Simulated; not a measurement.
# In2O (model cell, started as cuprite): phonons and vibrational spectra, part 2 of 2

Aim: the phonons of In2O (model cell, started as cuprite) at a cell relaxed beforehand at this level. After the zone centre comes a 2×2×2 q mesh on a 8×8×8 k mesh.

DFT PBEsol, scalar-relativistic, plane waves, PAW.

So far. Step 2 (Zone-centre response): Before it was imposed, the acoustic sum rule was missed by 1.0e-5 eV/Å². Small misses are needed for a sound result but don't prove that mesh and cutoff are converged. The lowest optical mode is imaginary, 86.7i cm⁻¹, so the energy falls along it.

The structure was built from a prototype and need not be the compound's stable phase.

### 3. Phonons on a q mesh

Stability and thermal properties need the whole zone. Linear response on a 2×2×2 q mesh gives force constants as far as a supercell of that size would.

input.yaml

```yaml
crystal:
  lattice:
    - [5.0239327562, 0.0, 0.0]
    - [0.0, 5.0239327562, 0.0]
    - [0.0, 0.0, 5.0239327562]
  atoms:
    - { symbol: O, position: [0.0, 0.0, 0.0] }
    - { symbol: O, position: [0.5, 0.5, 0.5] }
    - { symbol: In, position: [0.25, 0.25, 0.25] }
    - { symbol: In, position: [0.75, 0.75, 0.25] }
    - { symbol: In, position: [0.75, 0.25, 0.75] }
    - { symbol: In, position: [0.25, 0.75, 0.75] }
kpoints:
  mp_grid: { grid: [8, 8, 8] }
hamiltonian:
  xc: pbesol
scf:
  occupations: { method: methfessel_paxton, width: 0.2 }
output:
  eigenvalues: true
phonons:
  method: dfpt
  qmesh: [2, 2, 2]
  temperatures: { t_max: 1000, t_step: 50 }
  qpath:
    path:
      - [[0.0, 0.0, 0.0], [0.0, 0.5, 0.0], [0.5, 0.5, 0.0], [0.0, 0.0, 0.0], [0.5, 0.5, 0.5], [0.0, 0.5, 0.0]]
      - [[0.5, 0.5, 0.5], [0.5, 0.5, 0.0]]
    npoints: 10
```

Launch:

```bash
$ dft run input.yaml --threads 8 --pin off --max-ram 14336MiB --backend cpu --events-out ev --progress --plain --runs-dir out
```

Numbers of over 12 decimals in the logs are rounded to 6 here.

What it wrote:

```text
Warning: phonons: the dynamical matrix that this run interpolates holds no multipole term above the dipole-dipole one, and a site of this crystal is no centre of inversion, so its interpolated transverse optical and acoustic branches and sound speeds can stay off near Gamma, and the density of states and the thermodynamics with them. What a run solves at a wave vector of phonons.qpoints, Gamma apart, where the deck admits one, is free of this, and under fd what a larger phonons.supercell samples
[...]
Crystal: 6 atoms, lattice volume = 126.804 Å³
Basis set: ecut = 420 eV, 2517 PW (Γ), exchange–correlation on 72×72×72 points (8 copies of the dense FFT grid, shifted against one another)
Bands: 39, of which v1, the nominal top of the filled ones, is band 32 counted from 1 (31 counted from 0)
Symmetry: 48 space group operations
k-points: 35 of 512
[...]
SCF iter   1: F=—  HF=-23220.107093 eV  |F-HF|=—  |Δ(HF+E_count)|=         —  Δρ=1.05e-2  dr2=1.05e-1  ethr=1.77e-3  ⟨swp⟩=7.0  Hψ=5558  notcnv=0
[...]
SCF iter  10: F=-23220.081315 eV  HF=-23220.081315 eV  |F-HF|=3.64e-12  |Δ(HF+E_count)|=  3.64e-12  S|Δr|=    0.00e0  Δρ=3.52e-8  dr2=2.80e-12  ethr=1.00e-12  ⟨swp⟩=9.7  Hψ=6128  notcnv=0
SCF 1 converged in 10 iterations: F = -23220.081315 eV  dr2 = 2.80e-12
[...]
iter 1 solved again at ethr=1.68e-8 eV; its pass at ethr=3.10e-3 eV (dr2=1.07e-5 eV) is discarded
SCF iter   1: F=—  HF=-23220.081312 eV  |F-HF|=—  |Δ(HF+E_count)|=         —  Δρ=2.28e-7  dr2=3.72e-11  ethr=1.68e-8  ⟨swp⟩=3.5  Hψ=9546  notcnv=0
eigensolver tolerance schedule: the retry pair's looser diagonalisation over-reported the residual by 288201.45 of it (diagonalisation noise at an unbounded share of the residual, at the tolerance the schedule requests for it); recorded, not acted on — ethr = c·dr2/N_el stays at c = 1.0e-1
[...]
SCF iter   2: F=—  HF=-23220.081315 eV  |F-HF|=—  |Δ(HF+E_count)|=   3.46e-6  S|Δr|=    0.00e0  Δρ=1.49e-7  dr2=2.04e-11  ethr=1.00e-12  ⟨swp⟩=3.1  Hψ=3440  notcnv=0
SCF iter   3: F=-23220.081315 eV  HF=-23220.081315 eV  |F-HF|=1.09e-11  |Δ(HF+E_count)|=    0.00e0  S|Δr|=    0.00e0  Δρ=9.40e-8  dr2=8.66e-12  ethr=1.00e-12  ⟨swp⟩=4.1  Hψ=3981  notcnv=0
SCF 2 converged in 3 iterations: F = -23220.081315 eV  dr2 = 8.66e-12
phonons: the bands overlap, so this run is a metal and interpolates without the dipole-dipole term. If the crystal is really an insulator or semiconductor, its LO-TO splitting is missing
NSCF: frozen V_eff on 35 k-points
[...]
DFPT response loops at q = (0, 0, 0) (fractional): preconditioner auto → Kerker (q_TF=auto, 2.434 Å⁻¹) (partly filled bands, converged f_vac=0.000); β = 1.00, the filter's whole step (`scf.mixing.beta` (0.50) is not read by the response loops under this deck's `scf.mixing.preconditioner`; to damp them name `kerker` or `kerker_dos`, under which they read `scf.mixing.beta`, and type it under 1.00, their step now; both keys bind the ground state too); Broyden in place of MSR1
[...]
SCF converged after 10 iterations
[...]
Free energy (F): -23220.081315 eV
[...]
Internal energy: -23220.089060 eV  (E = F + TS)
E sigma→0 (E₀):  -23220.083252 eV
Entropy (-TS):   0.007744 eV (1.291 meV/atom)
Fermi energy:    8.846321 eV
[...]
--- Band table (eV; the first three rows and the last of 35) ---
  k-point 0: bands = [... 28 lower, 3.9810, 7.0398, 7.0398, 10.2000, 10.2000, 10.2000, 12.3530, 12.3530, ... 3 higher]
  k-point 1: bands = [... 28 lower, 4.2981, 7.1549, 7.2714, 10.0001, 10.1113, 10.1113, 11.7973, 12.2075, ... 3 higher]
  k-point 2: bands = [... 28 lower, 4.9540, 7.4958, 7.5365, 9.9080, 9.9080, 9.9297, 10.7599, 11.9247, ... 3 higher]
  k-point 34: bands = [... 28 lower, 8.0979, 8.1364, 8.1364, 8.1364, 8.5423, 8.5423, 8.5423, 10.9316, ... 3 higher]
--- Phonons (Γ-DFPT): 2 representative perturbations + reference (Σ response iterations 7) ---
  ASR residual: 1.409e-5 → 0.000e0 eV/Å²; symmetrization residual: 3.128e-6 eV/Å²
  ASR residual per site (eV/Å²): 1.41e-5 1.41e-5 4.28e-6 4.28e-6 4.28e-6 4.28e-6
[...]
--- Phonons (arbitrary-q DFPT): 4 irreducible q on the 2×2×2 mesh ---
  q = [0.0000, 0.0000, 0.0000] (star 1, of the zone-centre solve; hermiticity 1.27e-6, symmetrization 1.03e-12): -86.65 -86.65 -86.65 -80.65 -80.65 -80.65 -79.78 -79.78 -0.00 -0.00 0.00 179.08 179.08 179.08 215.06 314.06 314.06 314.06
  q = [0.0000, 0.0000, -0.5000] (star 3, 4 solved perturbations in 610 linear systems a pass and spin channel, the states on 260 of 512 k-point pairs; hermiticity 1.16e-6, symmetrization 2.01e-12): -208.70 -208.70 -91.73 -91.73 -80.63 -80.63 -60.82 -60.82 -40.59 -40.59 -32.16 -32.16 117.75 117.75 243.43 243.43 330.01 330.01
[...]
sum rule: each row above includes the acoustic sum rule's correction from the zone centre's row sums; it moved no ω² by more than (0.49 cm⁻¹)²
  mesh force constants: q→R imaginary residual 2.68e-17; ASR residual 1.409e-5 → 0.000e0 eV/Å²; symmetrization residual 7.994e-15 eV/Å²
  interpolated dispersion: 62 rows × 18 modes
  density of states and harmonic sums: on the 12×12×12 q-mesh, interpolated from the force constants of a 2×2×2 supercell (no non-analytic term)
  largest difference from the sums on the solved wave vectors: F 1.57e-1 eV, S 1.86e-4 and C_V 4.14e-5 eV/K
  zero-point energy: 0.091846 eV/cell   skipped modes (ω ≤ 0): 800, of them read as no rigid motion or as one in doubt: 797 (9.542e0 modes/cell left out, lowest -208.70 cm⁻¹)   left out of the sums: 5.30e-1 of the cell's modes: C_V's classical limit lies that fraction below 3 k_B per atom; for a crystal, a wire or a layer, F and S can be off by more, and a phonons.interpolated_qmesh denser along its periods is the remedy for the sampling
```

Wall time 2.2 min (8 threads of Intel Xeon Platinum 8488C (Sapphire Rapids), shared host); peak memory 3.5 GiB; 15 min of CPU time.

Numbers from this step:

```yaml
sum_rule_residual_before_enforcement: 1.41e-5 eV/Å²
lowest_frequency_on_the_path: -208.7 cm⁻¹
highest_frequency_on_the_path_or_at_a_solved_wavevector: 348.1 cm⁻¹
lowest_mode_on_the_q_mesh_acoustic_modes_at_gamma_apart: -208.7 cm⁻¹
```

Frequencies (cm⁻¹) solved at each irreducible wavevector; negative means imaginary. Frequencies by wavevector, by row:

| q in reciprocal lattice units | star | mode 1 | mode 2 | mode 3 | mode 4 | mode 16 | mode 17 | mode 18 |
| --- | --- | --- | --- | --- | --- | --- | --- | --- |
| 0 0 0 | 1 | -86.7 | -86.7 | -86.7 | -80.7 | 314.1 | 314.1 | 314.1 |
| 0 0 -0.5 | 3 | -208.7 | -208.7 | -91.7 | -91.7 | 243.4 | 330 | 330 |
| 0 -0.5 -0.5 | 3 | -152.3 | -152.3 | -135.2 | -135.2 | 218.5 | 346 | 346 |
| -0.5 -0.5 -0.5 | 1 | -93 | -93 | -93 | -82.9 | 347.5 | 347.5 | 347.5 |

Interpolated from a 2×2×2 q mesh. The phonon branches at the labelled points (cm⁻¹):

| point | branch 1 | branch 2 | branch 3 | branch 4 | branch 15 | branch 16 | branch 17 | branch 18 |
| --- | --- | --- | --- | --- | --- | --- | --- | --- |
| Γ | -87 | -87 | -87 | -81 | 215 | 314 | 314 | 314 |
| halfway | -136 | -136 | -87 | -87 | 218 | 290 | 327 | 327 |
| X | -209 | -209 | -92 | -92 | 243 | 243 | 330 | 330 |
| halfway | -194 | -194 | -100 | -100 | 234 | 234 | 336 | 336 |
| M | -152 | -152 | -135 | -135 | 218 | 218 | 346 | 346 |
| halfway | -176 | -131 | -106 | -88 | 211 | 288 | 320 | 336 |
| Γ | -87 | -87 | -87 | -81 | 215 | 314 | 314 | 314 |
| halfway | -149 | -119 | -119 | -88 | 210 | 313 | 324 | 324 |
| R | -93 | -93 | -93 | -83 | 222 | 348 | 348 | 348 |
| halfway | -160 | -136 | -106 | -102 | 218 | 290 | 327 | 344 |
| X | -209 | -209 | -92 | -92 | 243 | 243 | 330 | 330 |
| jump to R | -93 | -93 | -93 | -83 | 222 | 348 | 348 | 348 |
| halfway | -113 | -113 | -105 | -81 | 217 | 292 | 348 | 348 |
| M | -152 | -152 | -135 | -135 | 218 | 218 | 346 | 346 |

The phonon density of states has structure finer than the step of the table below, so its rows give means over 25 cm⁻¹, whole bins alone (the curve runs from -208 to 348 cm⁻¹). Peaks (cm⁻¹: height): -77.5: 0.220, -27.5: 0.0820, 37.5: 0.0508, 107.5: 0.054, 217.5: 0.0828, 327.5: 0.0876.

Tetrahedra on a 12×12×12 mesh, mean over bins of 5 cm-1. Interpolated from a 2×2×2 q mesh. The phonon density of states by wavenumber; means over each step:

wavenumber (cm⁻¹), phonon density of states (1/cm⁻¹/cell) and a bar:
```
     -175      0.022 ####
     -150      0.021 ####
     -125      0.025 #####
     -100      0.073 ###############
      -75      0.144 ##############################
      -50      0.024 #####
      -25      0.050 ##########
        0      0.019 ####
       25      0.039 ########
       50      0.036 #######
       75      0.024 #####
      100      0.043 #########
      125      0.020 ####
      150      0.007 #
      175      0.001 
      200      0.008 #
      225      0.033 #######
      250      0.009 ##
      275      0.014 ###
      300      0.013 ###
      325      0.056 ###########
```

Phonopy on the run's constants, 11x11x11 mesh, Gaussian sigma 4.2 cm-1. Interpolated from a 2×2×2 q mesh. The partial phonon density of states by wavenumber; read off at these points; values in 1/cm⁻¹/cell:

| wavenumber (cm⁻¹) | In | O |
| --- | --- | --- |
| -210.0 | 1.6e-4 | 0.00310 |
| -200.0 | 8.6e-4 | 0.0128 |
| -190.0 | 0.00207 | 0.0220 |
| -186.7 | 0.00243 | 0.0241 |
| -180.0 | 0.00206 | 0.0169 |
| -170.0 | 0.00303 | 0.0176 |
| -160.0 | 0.00381 | 0.0162 |
| -150.0 | 0.00487 | 0.0154 |
| -140.0 | 0.00667 | 0.0149 |
| -130.0 | 0.00830 | 0.0120 |
| -120.0 | 0.0127 | 0.0117 |
| -110.0 | 0.0345 | 0.0169 |
| -100.0 | 0.0641 | 0.0141 |
| -90.0 | 0.0914 | 0.00679 |
| -80.0 | 0.197 | 0.00422 |
| -70.0 | 0.100 | 0.00353 |
| -60.0 | 0.0640 | 0.00257 |
| -50.0 | 0.0158 | 2.8e-4 |
| -40.0 | 0.0130 | 0.00171 |
| -30.0 | 0.0627 | 0.00644 |
| -20.0 | 0.0455 | 0.00461 |
| -10.0 | 0.0169 | 0.00253 |
| 0.0 | 0.00759 | 0.00126 |
| 10.0 | 0.0162 | 0.00230 |
| 20.0 | 0.0275 | 0.00442 |
| 30.0 | 0.0388 | 0.00713 |
| 37.0 | 0.0408 | 0.00917 |
| 40.0 | 0.0391 | 0.00921 |
| 50.0 | 0.0262 | 0.00847 |
| 60.0 | 0.0205 | 0.00944 |
| 70.0 | 0.0133 | 0.00667 |
| 80.0 | 0.0149 | 0.0102 |
| 90.0 | 0.0194 | 0.0147 |
| 100.0 | 0.0220 | 0.0202 |
| 110.0 | 0.0231 | 0.0207 |
| 120.0 | 0.0106 | 0.0165 |
| 130.0 | 0.00284 | 0.00612 |
| 140.0 | 0.00198 | 0.00786 |
| 150.0 | 0.00117 | 0.00714 |
| 160.0 | 4.8e-4 | 0.00469 |
| 170.0 | 9.9e-5 | 0.00218 |
| 180.0 | 1.0e-5 | 5.8e-4 |
| 190.0 | 0 | 1.4e-5 |
| 200.0 | 7.9e-4 | 7.0e-5 |
| 210.0 | 0.0349 | 0.00408 |
| 216.7 | 0.0577 | 0.0087 |
| 220.0 | 0.0416 | 0.00771 |
| 230.0 | 0.00781 | 0.00392 |
| 240.0 | 0.00388 | 0.00309 |
| 250.0 | 0.00491 | 0.00555 |
| 260.0 | 0.00389 | 0.00530 |
| 270.0 | 0.00614 | 0.0103 |
| 280.0 | 0.00387 | 0.00753 |
| 290.0 | 0.00423 | 0.00947 |
| 300.0 | 0.00400 | 0.0102 |
| 310.0 | 0.00365 | 0.00985 |
| 320.0 | 0.00915 | 0.0259 |
| 330.0 | 0.0194 | 0.0600 |
| 340.0 | 0.0148 | 0.0530 |
| 350.0 | 0.00417 | 0.0162 |
| 360.0 | 1.8e-5 | 8.3e-5 |

Symmetry leaves 4 wavevectors to solve. The lowest mode among them, the acoustic zeros apart, lies at q = (0, 0, -0.5) and is imaginary, 208.7i cm⁻¹, so the energy falls along it.

### 4. Results

```yaml
space_group_within_0p01_a: Pn-3m
volume_per_atom: 21.1 Å³
electronic_character: no gap on this mesh
highest_optical_mode_at_the_zone_centre_no_lo_to_term: 314 cm⁻¹
lowest_optical_zone_centre_mode: -86.7 cm⁻¹
lowest_mode_on_the_q_mesh_acoustic_modes_at_gamma_apart: -209 cm⁻¹
highest_frequency_on_the_path_or_at_a_solved_wavevector: 348 cm⁻¹
imaginary_modes_on_the_2x2x2_q_mesh: yes
```

Modes are clearly imaginary (beyond 10i cm⁻¹) at 4 of the 4 irreducible wavevectors, most at q = (0, 0, -0.5) (208.7i cm⁻¹), so this structure is not a minimum of the energy. The optical modes at Γ span -87 to 314 cm⁻¹ (negative means imaginary). The highest mode in this list at Γ, 314.1 cm⁻¹, is mostly motion of O (71 % of the kinetic energy). With no gap, or one that is small against the smearing, the frequencies hang on the k mesh and the smearing, most of all near Kohn anomalies. A phonon run warned that its eigensolver left some bands unconverged in a pass. The starting cell was built on a prototype and not taken from a measurement, so the phase need not exist. These are harmonic frequencies at zero temperature: anharmonic shifts, linewidths and thermal expansion are left out.

[Logs are printed without paths, hosts, clocks, repeated set-up lines and the standing remarks that a program may print on its own settings, such as how far it seeks lower states.]

[Hosts, paths, dates, database ids (printed as entryN), source tags and the programs' standing remarks are cut or masked in the printed files.]
